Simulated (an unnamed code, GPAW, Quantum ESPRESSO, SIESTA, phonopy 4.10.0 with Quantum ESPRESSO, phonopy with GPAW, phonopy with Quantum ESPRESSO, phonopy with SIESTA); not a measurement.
**Tl3Re (Pm-3m): frozen phonons in the unit cell**

Wanted: relaxed cell and Γ modes of Tl3Re (Pm-3m), from more than one program.

Method: DFT PBE, scalar-relativistic, plane waves, JTH PAW pseudopotentials (first level), in Quantum ESPRESSO 7.5.

The structure was built from a prototype and need not be the compound's stable phase.

### 1. Starting point

The structure is cubic, space group Pm-3m (No. 221). The conventional cell has a = 4.606 Å, b = 4.606 Å, c = 4.606 Å, α = 90.00°, β = 90.00°, γ = 90.00°. Nearest to Re lie 12 Tl at 3.26 Å. Tl has 4 Re at 3.26 Å and 8 Tl at 3.26 Å nearest. Farther neighbours are not listed.

Coordinates:

```cif
data_structure
_symmetry_space_group_name_H-M 'P 1'
_symmetry_Int_Tables_number 1
_cell_length_a 4.6062
_cell_length_b 4.6062
_cell_length_c 4.6062
_cell_angle_alpha 90.000
_cell_angle_beta 90.000
_cell_angle_gamma 90.000
_cell_volume 97.73
loop_
_atom_site_label
_atom_site_type_symbol
_atom_site_fract_x
_atom_site_fract_y
_atom_site_fract_z
_atom_site_occupancy
Re1 Re 0.00000 0.00000 0.00000 1
Tl2 Tl 0.00000 0.50000 0.50000 1
Tl3 Tl 0.50000 0.00000 0.50000 1
Tl4 Tl 0.50000 0.50000 0.00000 1
```

### 2. A probe with smearing

A cheap run with smearing and empty bands tells whether the crystal has a gap, which sets the smearing width and the k meshes later on.

This step: DFT PBE, scalar-relativistic, plane waves, PAW; PAW set soft_1 (unnamed code).

Input file input.yaml:

```yaml
crystal:
  lattice:
    - [4.6061669, 0.0, 0.0]
    - [0.0, 4.6061669, 0.0]
    - [0.0, 0.0, 4.6061669]
  atoms:
    - { symbol: Re, position: [0.0, 0.0, 0.0] }
    - { symbol: Tl, position: [0.0, 0.5, 0.5] }
    - { symbol: Tl, position: [0.5, 0.0, 0.5] }
    - { symbol: Tl, position: [0.5, 0.5, 0.0] }
kpoints:
  mp_grid: { grid: [4, 4, 4] }
hamiltonian:
  xc: pbe
  pseudopotentials: { kind: paw, paw: { folder: soft_1 } }
scf:
  occupations: { method: gaussian, width: 0.1 }
output:
  forces: true
  stress: true
  eigenvalues: true
```

Command:

```
$ dft run input.yaml --threads 4 --pin off --max-ram 9216MiB --backend cpu --events-out ev --progress --plain --runs-dir out
```

Numbers of over 12 decimals in the logs are rounded to 6 here.

The log of the run:

```text
Engine: dft, aarch64-unknown-linux-gnu
Pseudopotentials: kind: paw
Pseudopotential: Re, paw, valence charge 15, recommended cutoff 420 eV (normal), soft_1/Re.paw
Pseudopotential: Tl, paw, valence charge 13, recommended cutoff 420 eV (normal), soft_1/Tl.paw
Functional definition: PBE
  parameter kappa = 0.804
  parameter beta = 0.066725
  exchange = pbe_x(kappa = kappa, mu = beta*pi^2/3)
  correlation = pbe_c(beta = beta)
Crystal: 4 atoms, lattice volume = 97.728 Å³
Basis set: ecut = 420 eV, 1935 PW (Γ), exchange–correlation on 64×64×64 points (8 copies of the dense FFT grid, shifted against one another)
Bands: 33, of which v1, the nominal top of the filled ones, is band 27 counted from 1 (26 counted from 0)
Symmetry: 48 space group operations
Space group: Pm-3m (ITA 221), of the structure as read, at distance tolerance 4.6e-5 Å
k-points: 10 of 64
[...]
Σ components = -45203.515228   (vs F -45203.515228, Δ=0.00e0)
--- Forces (eV/Å), atoms counted from 1 ---
  atom   1  Re    -0.00000000     0.00000000     0.00000000
  atom   2  Tl     0.00000000    -0.00000000     0.00000000
  atom   3  Tl     0.00000000    -0.00000000     0.00000000
  atom   4  Tl     0.00000000     0.00000000     0.00000000
  max |Σ_I F_I| component: 4.59e-29 eV/Å
--- Stress (GPa, compression-positive) ---
       -3.345073      -0.000000       0.000000
        0.000000      -3.345073       0.000000
        0.000000       0.000000      -3.345073
  P = ⅓ Tr σ = -3.3451 GPa (-33.451 kbar)
--- Band table (eV; the first three rows and the last of 10) ---
  k-point 0: bands = [... 23 lower, 11.4903, 11.4903, 12.6694, 12.6694, 12.6694, 13.6174, 13.6174, 14.2521, ... 2 higher]
  k-point 1: bands = [... 23 lower, 11.2796, 11.9308, 12.5174, 12.6497, 13.3303, 13.3303, 13.8342, 16.6521, ... 2 higher]
  k-point 2: bands = [... 23 lower, 11.0901, 11.3323, 12.2525, 12.6302, 13.9033, 14.7786, 14.7786, 15.4159, ... 2 higher]
  k-point 9: bands = [... 23 lower, 10.5298, 10.5298, 10.5298, 12.5857, 12.9039, 12.9039, 13.7472, 13.7472, ... 2 higher]
[key lines of the parts left out:]
SCF converged after 7 iterations
Free energy (F): -45203.515228 eV
Fermi energy:    12.840617 eV
```

Wall time 0.54 s (4 threads of Arm Neoverse V2, shared host); peak memory 0.37 GiB.

Worked out from the results:

| Quantity | Value |
| --- | --- |
| pressure | -3.345 GPa |
| volume per atom | 24.43 Å³ |
| gap on the k-mesh | 0 eV |

No gap opens on this mesh, so smearing is kept; the start stands at -3.3 GPa.

### 3. Relaxing the cell, Quantum ESPRESSO PBE

A level has its own equilibrium cell, which is sought here; levels that aren't relaxed below take the first one's cell. Plane waves with JTH PAW potentials: the basis doesn't move with the atoms and converges with the cutoff.

This step: DFT PBE, scalar-relativistic, plane waves, JTH PAW pseudopotentials (Quantum ESPRESSO 7.5).

Input file relax.py:

```python
import os
import numpy as np
from ase.io import read, write
from ase.calculators.espresso import Espresso, EspressoProfile
from ase.constraints import FixSymmetry
from ase.optimize import BFGS
from ase.filters import FrechetCellFilter

def calculator(label):
    return Espresso(profile=EspressoProfile(command='mpirun -n 4 pw.x -nk 4', pseudo_dir=os.path.abspath('pseudo')), directory=label,
                    pseudopotentials={'Re': 'Re.upf', 'Tl': 'Tl.upf'}, kpts=(10, 10, 10),
                    input_data=dict(ecutwfc=54.0, ecutrho=270.0, occupations='smearing', smearing='fd', degauss=0.00735, conv_thr=1e-10,
                                    mixing_beta=0.7, electron_maxstep=200, tprnfor=True, tstress=True, disk_io='none'))

atoms = read('POSCAR')
atoms.set_constraint(FixSymmetry(atoms, symprec=1e-3))
atoms.calc = calculator('relax')
opt = BFGS(FrechetCellFilter(atoms), trajectory='relax.traj')
if not opt.run(fmax=0.002, steps=80):
    raise RuntimeError('relaxation not converged')
print('cell', atoms.cell.cellpar().round(4), 'volume per atom', round(atoms.get_volume() / len(atoms), 4))
```

Input file POSCAR:

```
Re Tl
 1.0000000000000000
     4.6061668999999998    0.0000000000000000    0.0000000000000000
     0.0000000000000000    4.6061668999999998    0.0000000000000000
     0.0000000000000000    0.0000000000000000    4.6061668999999998
 Re  Tl 
   1   3
Direct
  0.0000000000000000  0.0000000000000000  0.0000000000000000
  0.0000000000000000  0.5000000000000000  0.5000000000000000
  0.5000000000000000  0.0000000000000000  0.5000000000000000
  0.5000000000000000  0.5000000000000000  0.0000000000000000
```

Command:

```
$ python relax.py
```

The log of the run:

```text
[clock times left out]
Step          Energy          fmax
BFGS:    0   -44975.144666        0.527656
BFGS:    1   -44975.154279        0.485333
BFGS:    2   -44975.189707        0.080550
BFGS:    3   -44975.193879        0.009368
BFGS:    4   -44975.193636        0.000527
cell [ 4.5116  4.5116  4.5116 90.     90.     90.    ] volume per atom 22.9582
```

Relaxation path:

| step | energy less that of the first step (eV) | volume (Å³) |
| --- | --- | --- |
| 1 | 0.0000 | 97.73 |
| 2 | -0.0096 | 97.18 |
| 3 | -0.0450 | 91.08 |
| 4 | -0.0492 | 91.92 |
| 5 | -0.0490 | 91.83 |

| conventional cell, symmetrised | before | after | change |
| --- | --- | --- | --- |
| a (Å) | 4.606 | 4.512 | -2.1 % |
| b (Å) | 4.606 | 4.512 | -2.1 % |
| c (Å) | 4.606 | 4.512 | -2.1 % |
| volume (Å³/atom) | 24.43 | 22.96 | -6.0 % |

The relaxed structure:

```xyz
4
Lattice="4.5116 0.0000 0.0000 0.0000 4.5116 0.0000 0.0000 0.0000 4.5116" Properties=species:S:1:pos:R:3 pbc="T T T"
Re    0.0000    0.0000    0.0000
Tl    0.0000    2.2558    2.2558
Tl    2.2558    0.0000    2.2558
Tl    2.2558    2.2558    0.0000
```

Numbers from this step:

* volume per atom: 22.96 Å³

The cutoff is raised for this step, since the stress converges more slowly than the forces and a low one would shrink the cell.

### 4. Forces on displaced atoms, Quantum ESPRESSO PBE (own cell)

At the zone centre all cells move alike, so single atoms of the unit cell are moved, by 0.01 Å along the few directions that symmetry leaves unlike.

Input file forces.py:

```python
import os
import numpy as np
from ase.io import read, write
from ase.calculators.espresso import Espresso, EspressoProfile
from glob import glob

def calculator(label):
    return Espresso(profile=EspressoProfile(command='mpirun -n 4 pw.x -nk 4', pseudo_dir=os.path.abspath('pseudo')), directory=label,
                    pseudopotentials={'Re': 'Re.upf', 'Tl': 'Tl.upf'}, kpts=(10, 10, 10),
                    input_data=dict(ecutwfc=40.0, ecutrho=200.0, occupations='smearing', smearing='fd', degauss=0.00735, conv_thr=1e-10,
                                    mixing_beta=0.7, electron_maxstep=200, tprnfor=True, tstress=False, disk_io='none'))

forces = []
for name in sorted(glob('POSCAR-*')):
    atoms = read(name, format='vasp')
    atoms.calc = calculator(name.replace('POSCAR', 'disp'))
    forces.append(atoms.get_forces())
    print(name, 'energy', round(atoms.get_potential_energy(), 6), 'eV  largest force', round(float(abs(forces[-1]).max()), 5), 'eV/A', flush=True)
np.save('forces.npy', np.array(forces))
```

Input file POSCAR:

```
Re Tl
 1.0000000000000000
     4.5116221999999979    0.0000000000000000    0.0000000000000000
     0.0000000000000000    4.5116221999999979    0.0000000000000000
     0.0000000000000000    0.0000000000000000    4.5116221999999979
 Re  Tl 
   1   3
Direct
  0.0000000000000000  0.0000000000000000  0.0000000000000000
  0.0000000000000000  0.5000000000000000  0.5000000000000000
  0.5000000000000000  0.0000000000000000  0.5000000000000000
  0.5000000000000000  0.5000000000000000  0.0000000000000000
```

Input file displace.py:

```python
import phonopy
from phonopy.interface.calculator import read_crystal_structure, write_supercells_with_displacements

cell, info = read_crystal_structure('POSCAR', interface_mode='vasp')
ph = phonopy.Phonopy(cell, supercell_matrix=[1, 1, 1], primitive_matrix='P')
ph.generate_displacements(distance=0.01)
write_supercells_with_displacements('vasp', ph.supercell, ph.supercells_with_displacements)
ph.save('phonopy_disp.yaml')
print(len(ph.supercells_with_displacements), 'displaced supercells of', len(ph.supercell), 'atoms')
```

Command:

```
$ python displace.py
$ python forces.py
```

The log of the run:

```text
POSCAR-001 energy -44975.101787 eV  largest force 0.00584 eV/A
POSCAR-002 energy -44975.101586 eV  largest force 0.04277 eV/A
```

The largest force components lie between 0.0058 and 0.043 eV/Å. The forces are taken at 40 Ry, well under the cutoff of the relaxation, so they carry a larger basis error.

### 5. Force constants by phonopy, Quantum ESPRESSO PBE (own cell)

Forces over shifts give the constants, symmetry fills in the rest, and the drift of the forces is removed so that the acoustic modes vanish at Γ.

Input file phonons.py:

```python
import numpy as np
import phonopy

ph = phonopy.load('phonopy_disp.yaml', produce_fc=False, is_nac=False)
f = np.load('forces.npy')
ph.forces = f - f.mean(axis=1, keepdims=True)
ph.produce_force_constants()
ph.symmetrize_force_constants()
ph.run_qpoints([[0, 0, 0]])
print('THz', np.round(ph.qpoints.frequencies[0], 3))
ph.set_irreps([0, 0, 0], degeneracy_tolerance=0.05)
ph.show_irreps()
```

Command:

```
$ python phonons.py
```

The log of the run:

```text
THz [0.    0.    0.    0.755 0.755 0.755 1.508 1.508 1.508 3.434 3.434 3.434]

-------------------------------
  Irreducible representations
-------------------------------
q-point: [0. 0. 0.]
Point group: m-3m
Point group at q-point: m-3m

Original rotation matrices:

     1         2         3         4         5         6
 --------  --------  --------  --------  --------  --------
  1  0  0  -1  0  0   0 -1  0   0  1  0  -1  0  0   1  0  0
  0  1  0   0 -1  0   1  0  0  -1  0  0   0 -1  0   0  1  0
  0  0  1   0  0 -1   0  0  1   0  0 -1   0  0  1   0  0 -1

     7         8         9        10        11        12
 --------  --------  --------  --------  --------  --------
  0  1  0   0 -1  0   1  0  0  -1  0  0   0 -1  0   0  1  0
 -1  0  0   1  0  0   0 -1  0   0  1  0  -1  0  0   1  0  0
  0  0  1   0  0 -1   0  0 -1   0  0  1   0  0 -1   0  0  1

    13        14        15        16        17        18
 --------  --------  --------  --------  --------  --------
 -1  0  0   1  0  0   0  1  0   0 -1  0   0  0  1   0  0 -1
  0  1  0   0 -1  0   1  0  0  -1  0  0   1  0  0  -1  0  0
  0  0 -1   0  0  1   0  0 -1   0  0  1   0  1  0   0 -1  0

    19        20        21        22        23        24
 --------  --------  --------  --------  --------  --------
  0  0  1   0  0 -1   0  0  1   0  0 -1   0  0  1   0  0 -1
  0 -1  0   0  1  0  -1  0  0   1  0  0   0  1  0   0 -1  0
  1  0  0  -1  0  0   0 -1  0   0  1  0  -1  0  0   1  0  0

    25        26        27        28        29        30
 --------  --------  --------  --------  --------  --------
  0  0 -1   0  0  1   0  0 -1   0  0  1   0  0 -1   0  0  1
  1  0  0  -1  0  0   0 -1  0   0  1  0  -1  0  0   1  0  0
  0 -1  0   0  1  0  -1  0  0   1  0  0   0  1  0   0 -1  0

    31        32        33        34        35        36
 --------  --------  --------  --------  --------  --------
  0  0 -1   0  0  1   0  1  0   0 -1  0   1  0  0  -1  0  0
[...]
37        38        39        40        41        42
 --------  --------  --------  --------  --------  --------
[...]
43        44        45        46        47        48
 --------  --------  --------  --------  --------  --------
[...]
Transformation matrix:

 1.000  0.000  0.000
 0.000  1.000  0.000
 0.000  0.000  1.000

Rotation matrices after transformation matrix:

     E         i        C4        S4       C4^2       sgh
 --------  --------  --------  --------  --------  --------
[...]
C4        S4       C4^2       sgh       C2        sgd
 --------  --------  --------  --------  --------  --------
[...]
C4^2       sgh       C2        sgd       C3        S6
 --------  --------  --------  --------  --------  --------
[...]
C2        sgd       C3        S6        C4        S4
 --------  --------  --------  --------  --------  --------
[...]
C3        S6        C2        sgd       C3        S6
 --------  --------  --------  --------  --------  --------
[...]
C4        S4        C3        S6        C4        S4
 --------  --------  --------  --------  --------  --------
[...]
0  1  0   0 -1  0   0  0  1   0  0 -1   0  0  1   0  0 -1
  1  0  0  -1  0  0   1  0  0  -1  0  0   0 -1  0   0  1  0

    C3        S6        C2        sgd       C3        S6
 --------  --------  --------  --------  --------  --------
  0 -1  0   0  1  0  -1  0  0   1  0  0   0 -1  0   0  1  0
  0  0  1   0  0 -1   0  0  1   0  0 -1   0  0 -1   0  0  1
 -1  0  0   1  0  0   0  1  0   0 -1  0   1  0  0  -1  0  0

    C2        sgd       C3        S6        C4        S4
 --------  --------  --------  --------  --------  --------
 -1  0  0   1  0  0   0  1  0   0 -1  0   1  0  0  -1  0  0
  0  0 -1   0  0  1   0  0 -1   0  0  1   0  0 -1   0  0  1
  0 -1  0   0  1  0  -1  0  0   1  0  0   0  1  0   0 -1  0

Character table:

  1 (  -0.000): T1u
    ( 3,   0.0) ( 3, 180.0) ( 1,   0.0) ( 1, 180.0) ( 1, 180.0) ( 1,   0.0)
    ( 1,   0.0) ( 1, 180.0) ( 1, 180.0) ( 1,   0.0) ( 1, 180.0) ( 1,   0.0)
    ( 1, 180.0) ( 1,   0.0) ( 1, 180.0) ( 1,   0.0) ( 0,   0.0) ( 0,   0.0)
    ( 1, 180.0) ( 1,   0.0) ( 0,   0.0) ( 0,   0.0) ( 1,   0.0) ( 1, 180.0)
    ( 0,   0.0) ( 0,   0.0) ( 1, 180.0) ( 1,   0.0) ( 0,   0.0) ( 0,   0.0)
    ( 1,   0.0) ( 1, 180.0) ( 0,   0.0) ( 0,   0.0) ( 1,   0.0) ( 1, 180.0)
    ( 0,   0.0) ( 0,   0.0) ( 1, 180.0) ( 1,   0.0) ( 0,   0.0) ( 0,   0.0)
    ( 1, 180.0) ( 1,   0.0) ( 0,   0.0) ( 0,   0.0) ( 1,   0.0) ( 1, 180.0)

  4 (   0.755): T1u
    ( 3,   0.0) ( 3, 180.0) ( 1,   0.0) ( 1, 180.0) ( 1, 180.0) ( 1,   0.0)
    ( 1,   0.0) ( 1, 180.0) ( 1, 180.0) ( 1,   0.0) ( 1, 180.0) ( 1,   0.0)
    ( 1, 180.0) ( 1,   0.0) ( 1, 180.0) ( 1,   0.0) ( 0,   0.0) ( 0,   0.0)
    ( 1, 180.0) ( 1,   0.0) ( 0,   0.0) ( 0,   0.0) ( 1,   0.0) ( 1, 180.0)
    ( 0,   0.0) ( 0,   0.0) ( 1, 180.0) ( 1,   0.0) ( 0,   0.0) ( 0,   0.0)
    ( 1,   0.0) ( 1, 180.0) ( 0,   0.0) ( 0,   0.0) ( 1,   0.0) ( 1, 180.0)
    ( 0,   0.0) ( 0,   0.0) ( 1, 180.0) ( 1,   0.0) ( 0,   0.0) ( 0,   0.0)
    ( 1, 180.0) ( 1,   0.0) ( 0,   0.0) ( 0,   0.0) ( 1,   0.0) ( 1, 180.0)

  7 (   1.508): T2u
[...]
10 (   3.434): T1u
    ( 3,   0.0) ( 3, 180.0) ( 1,   0.0) ( 1, 180.0) ( 1, 180.0) ( 1,   0.0)
    ( 1,   0.0) ( 1, 180.0) ( 1, 180.0) ( 1,   0.0) ( 1, 180.0) ( 1,   0.0)
    ( 1, 180.0) ( 1,   0.0) ( 1, 180.0) ( 1,   0.0) ( 0,   0.0) ( 0,   0.0)
    ( 1, 180.0) ( 1,   0.0) ( 0,   0.0) ( 0,   0.0) ( 1,   0.0) ( 1, 180.0)
    ( 0,   0.0) ( 0,   0.0) ( 1, 180.0) ( 1,   0.0) ( 0,   0.0) ( 0,   0.0)
    ( 1,   0.0) ( 1, 180.0) ( 0,   0.0) ( 0,   0.0) ( 1,   0.0) ( 1, 180.0)
    ( 0,   0.0) ( 0,   0.0) ( 1, 180.0) ( 1,   0.0) ( 0,   0.0) ( 0,   0.0)
    ( 1, 180.0) ( 1,   0.0) ( 0,   0.0) ( 0,   0.0) ( 1,   0.0) ( 1, 180.0)
```

Numbers from this step:

```yaml
highest_optical_zone_centre_mode_no_lo_to_term: 114.5 cm⁻¹
lowest_optical_zone_centre_mode: 25.17 cm⁻¹
```

No LO-TO term; unit eigenvectors of the mass-weighted matrix. Modes at Γ, with each element's share of the kinetic energy:

| mode | frequency (cm⁻¹) | symmetry | Re % | Tl % |
| --- | --- | --- | --- | --- |
| 1 | 0.0 | T1u | 23 | 77 |
| 2 | 0.0 | T1u | 23 | 77 |
| 3 | 0.0 | T1u | 23 | 77 |
| 4 | 25.2 | T1u | 76 | 24 |
| 5 | 25.2 | T1u | 76 | 24 |
| 6 | 25.2 | T1u | 76 | 24 |
| 7 | 50.3 | T2u | 0 | 100 |
| 8 | 50.3 | T2u | 0 | 100 |
| 9 | 50.3 | T2u | 0 | 100 |
| 10 | 114.5 | T1u | 1 | 99 |
| 11 | 114.5 | T1u | 1 | 99 |
| 12 | 114.5 | T1u | 1 | 99 |

Displacements in mode 4 (25.2 cm⁻¹), the largest set to 1:
```
Re1  0.00 -0.95  1.00
Tl2  0.00  0.24 -0.25
Tl3  0.00  0.39 -0.25
Tl4  0.00  0.24 -0.41
```

Displacements in mode 12 (114.5 cm⁻¹), the largest set to 1:
```
Re1  0.00 -0.03  0.14
Tl2  0.00  0.11 -0.56
Tl3  0.00 -0.20 -0.56
Tl4  0.00  0.11  1.00
```

The lowest optical mode at Γ lies at 25 cm⁻¹.

### 6. Relaxing the cell, GPAW PBE

A level has its own equilibrium cell, which is sought here; levels that aren't relaxed below take the first one's cell. Plane waves don't move with the atoms and converge with the cutoff; the PAW setups add fixed atomic parts.

This step: DFT PBE, scalar-relativistic, plane waves, GPAW PAW setups (GPAW 26.7.0).

Input file relax.py:

```python
import os
import numpy as np
from ase.io import read, write
from gpaw import GPAW, PW, FermiDirac
from ase.constraints import FixSymmetry
from ase.optimize import BFGS
from ase.filters import FrechetCellFilter

def calculator(label):
    return GPAW(mode=PW(650), xc='PBE', kpts={'size': (10, 10, 10), 'gamma': True}, occupations=FermiDirac(0.1),
                convergence={'forces': 1e-4, 'density': 1e-7}, maxiter=200, txt=label + '.txt')

atoms = read('POSCAR')
atoms.set_constraint(FixSymmetry(atoms, symprec=1e-3))
atoms.calc = calculator('relax')
opt = BFGS(FrechetCellFilter(atoms), trajectory='relax.traj')
if not opt.run(fmax=0.002, steps=80):
    raise RuntimeError('relaxation not converged')
print('cell', atoms.cell.cellpar().round(4), 'volume per atom', round(atoms.get_volume() / len(atoms), 4))
```

POSCAR is that of step 4.

Command:

```
$ mpirun -n 4 gpaw python relax.py
```

The log of the run:

```text
[clock times left out]
Step          Energy          fmax
BFGS:    0      -14.553242        0.027602
BFGS:    1      -14.553272        0.024806
BFGS:    2      -14.553396        0.000130
cell [ 4.5072  4.5072  4.5072 90.     90.     90.    ] volume per atom 22.8913
cell [ 4.5072  4.5072  4.5072 90.     90.     90.    ] volume per atom 22.8913
cell [ 4.5072  4.5072  4.5072 90.     90.     90.    ] volume per atom 22.8913
cell [ 4.5072  4.5072  4.5072 90.     90.     90.    ] volume per atom 22.8913
```

Little changed from the start: no atom moved by 0.005 Å and no cell edge by 0.1 %.

Worked out from the results:

```
volume per atom : 22.89 Å³
```

Its volume is 0.3 % below that of the first level. The cutoff is raised for this step, since the stress converges more slowly than the forces and a low one would shrink the cell.

### 7. Displaced cells, GPAW PBE (own cell)

Input file forces.py:

```python
import os
import numpy as np
from ase.io import read, write
from gpaw import GPAW, PW, FermiDirac
from glob import glob
from ase.parallel import parprint, world

def calculator(label):
    return GPAW(mode=PW(600), xc='PBE', kpts={'size': (10, 10, 10), 'gamma': True}, occupations=FermiDirac(0.1),
                convergence={'forces': 1e-4, 'density': 1e-7}, maxiter=200, txt=label + '.txt')

forces = []
for name in sorted(glob('POSCAR-*')):
    atoms = read(name, format='vasp')
    atoms.calc = calculator(name.replace('POSCAR', 'disp'))
    forces.append(atoms.get_forces())
    parprint(name, 'energy', round(atoms.get_potential_energy(), 6), 'eV  largest force', round(float(abs(forces[-1]).max()), 5), 'eV/A', flush=True)
if world.rank == 0:
    np.save('forces.npy', np.array(forces))
```

Input file POSCAR:

```
Re Tl
 1.0000000000000000
     4.5072340000000022    0.0000000000000000    0.0000000000000000
     0.0000000000000000    4.5072340000000022    0.0000000000000000
     0.0000000000000000    0.0000000000000000    4.5072340000000022
 Re  Tl 
   1   3
Direct
  0.0000000000000000  0.0000000000000000  0.0000000000000000
  0.0000000000000000  0.5000000000000000  0.5000000000000000
  0.5000000000000000  0.0000000000000000  0.5000000000000000
  0.5000000000000000  0.5000000000000000  0.0000000000000000
```

displace.py is that of step 4.

Command:

```
$ python displace.py
$ mpirun -n 4 gpaw python forces.py
```

The log of the run:

```text
POSCAR-001 energy -14.469789 eV  largest force 0.00611 eV/A
POSCAR-002 energy -14.469583 eV  largest force 0.04196 eV/A
```

Worked out from the results:

- net force left over, by displaced cell: 6.00e-5, 3.00e-5 eV/Å

The largest force components lie between 0.0061 and 0.042 eV/Å.

[end of part 1 of 2]

[Host names and launcher messages were left out of these logs when they were recorded.]

[Logs are printed without paths, hosts, clocks, repeated set-up lines and the standing remarks that a program may print on its own settings, such as how far it seeks lower states.]

[Hosts, paths, dates, database ids (printed as entryN), source tags and the programs' standing remarks are cut or masked in the printed files.]
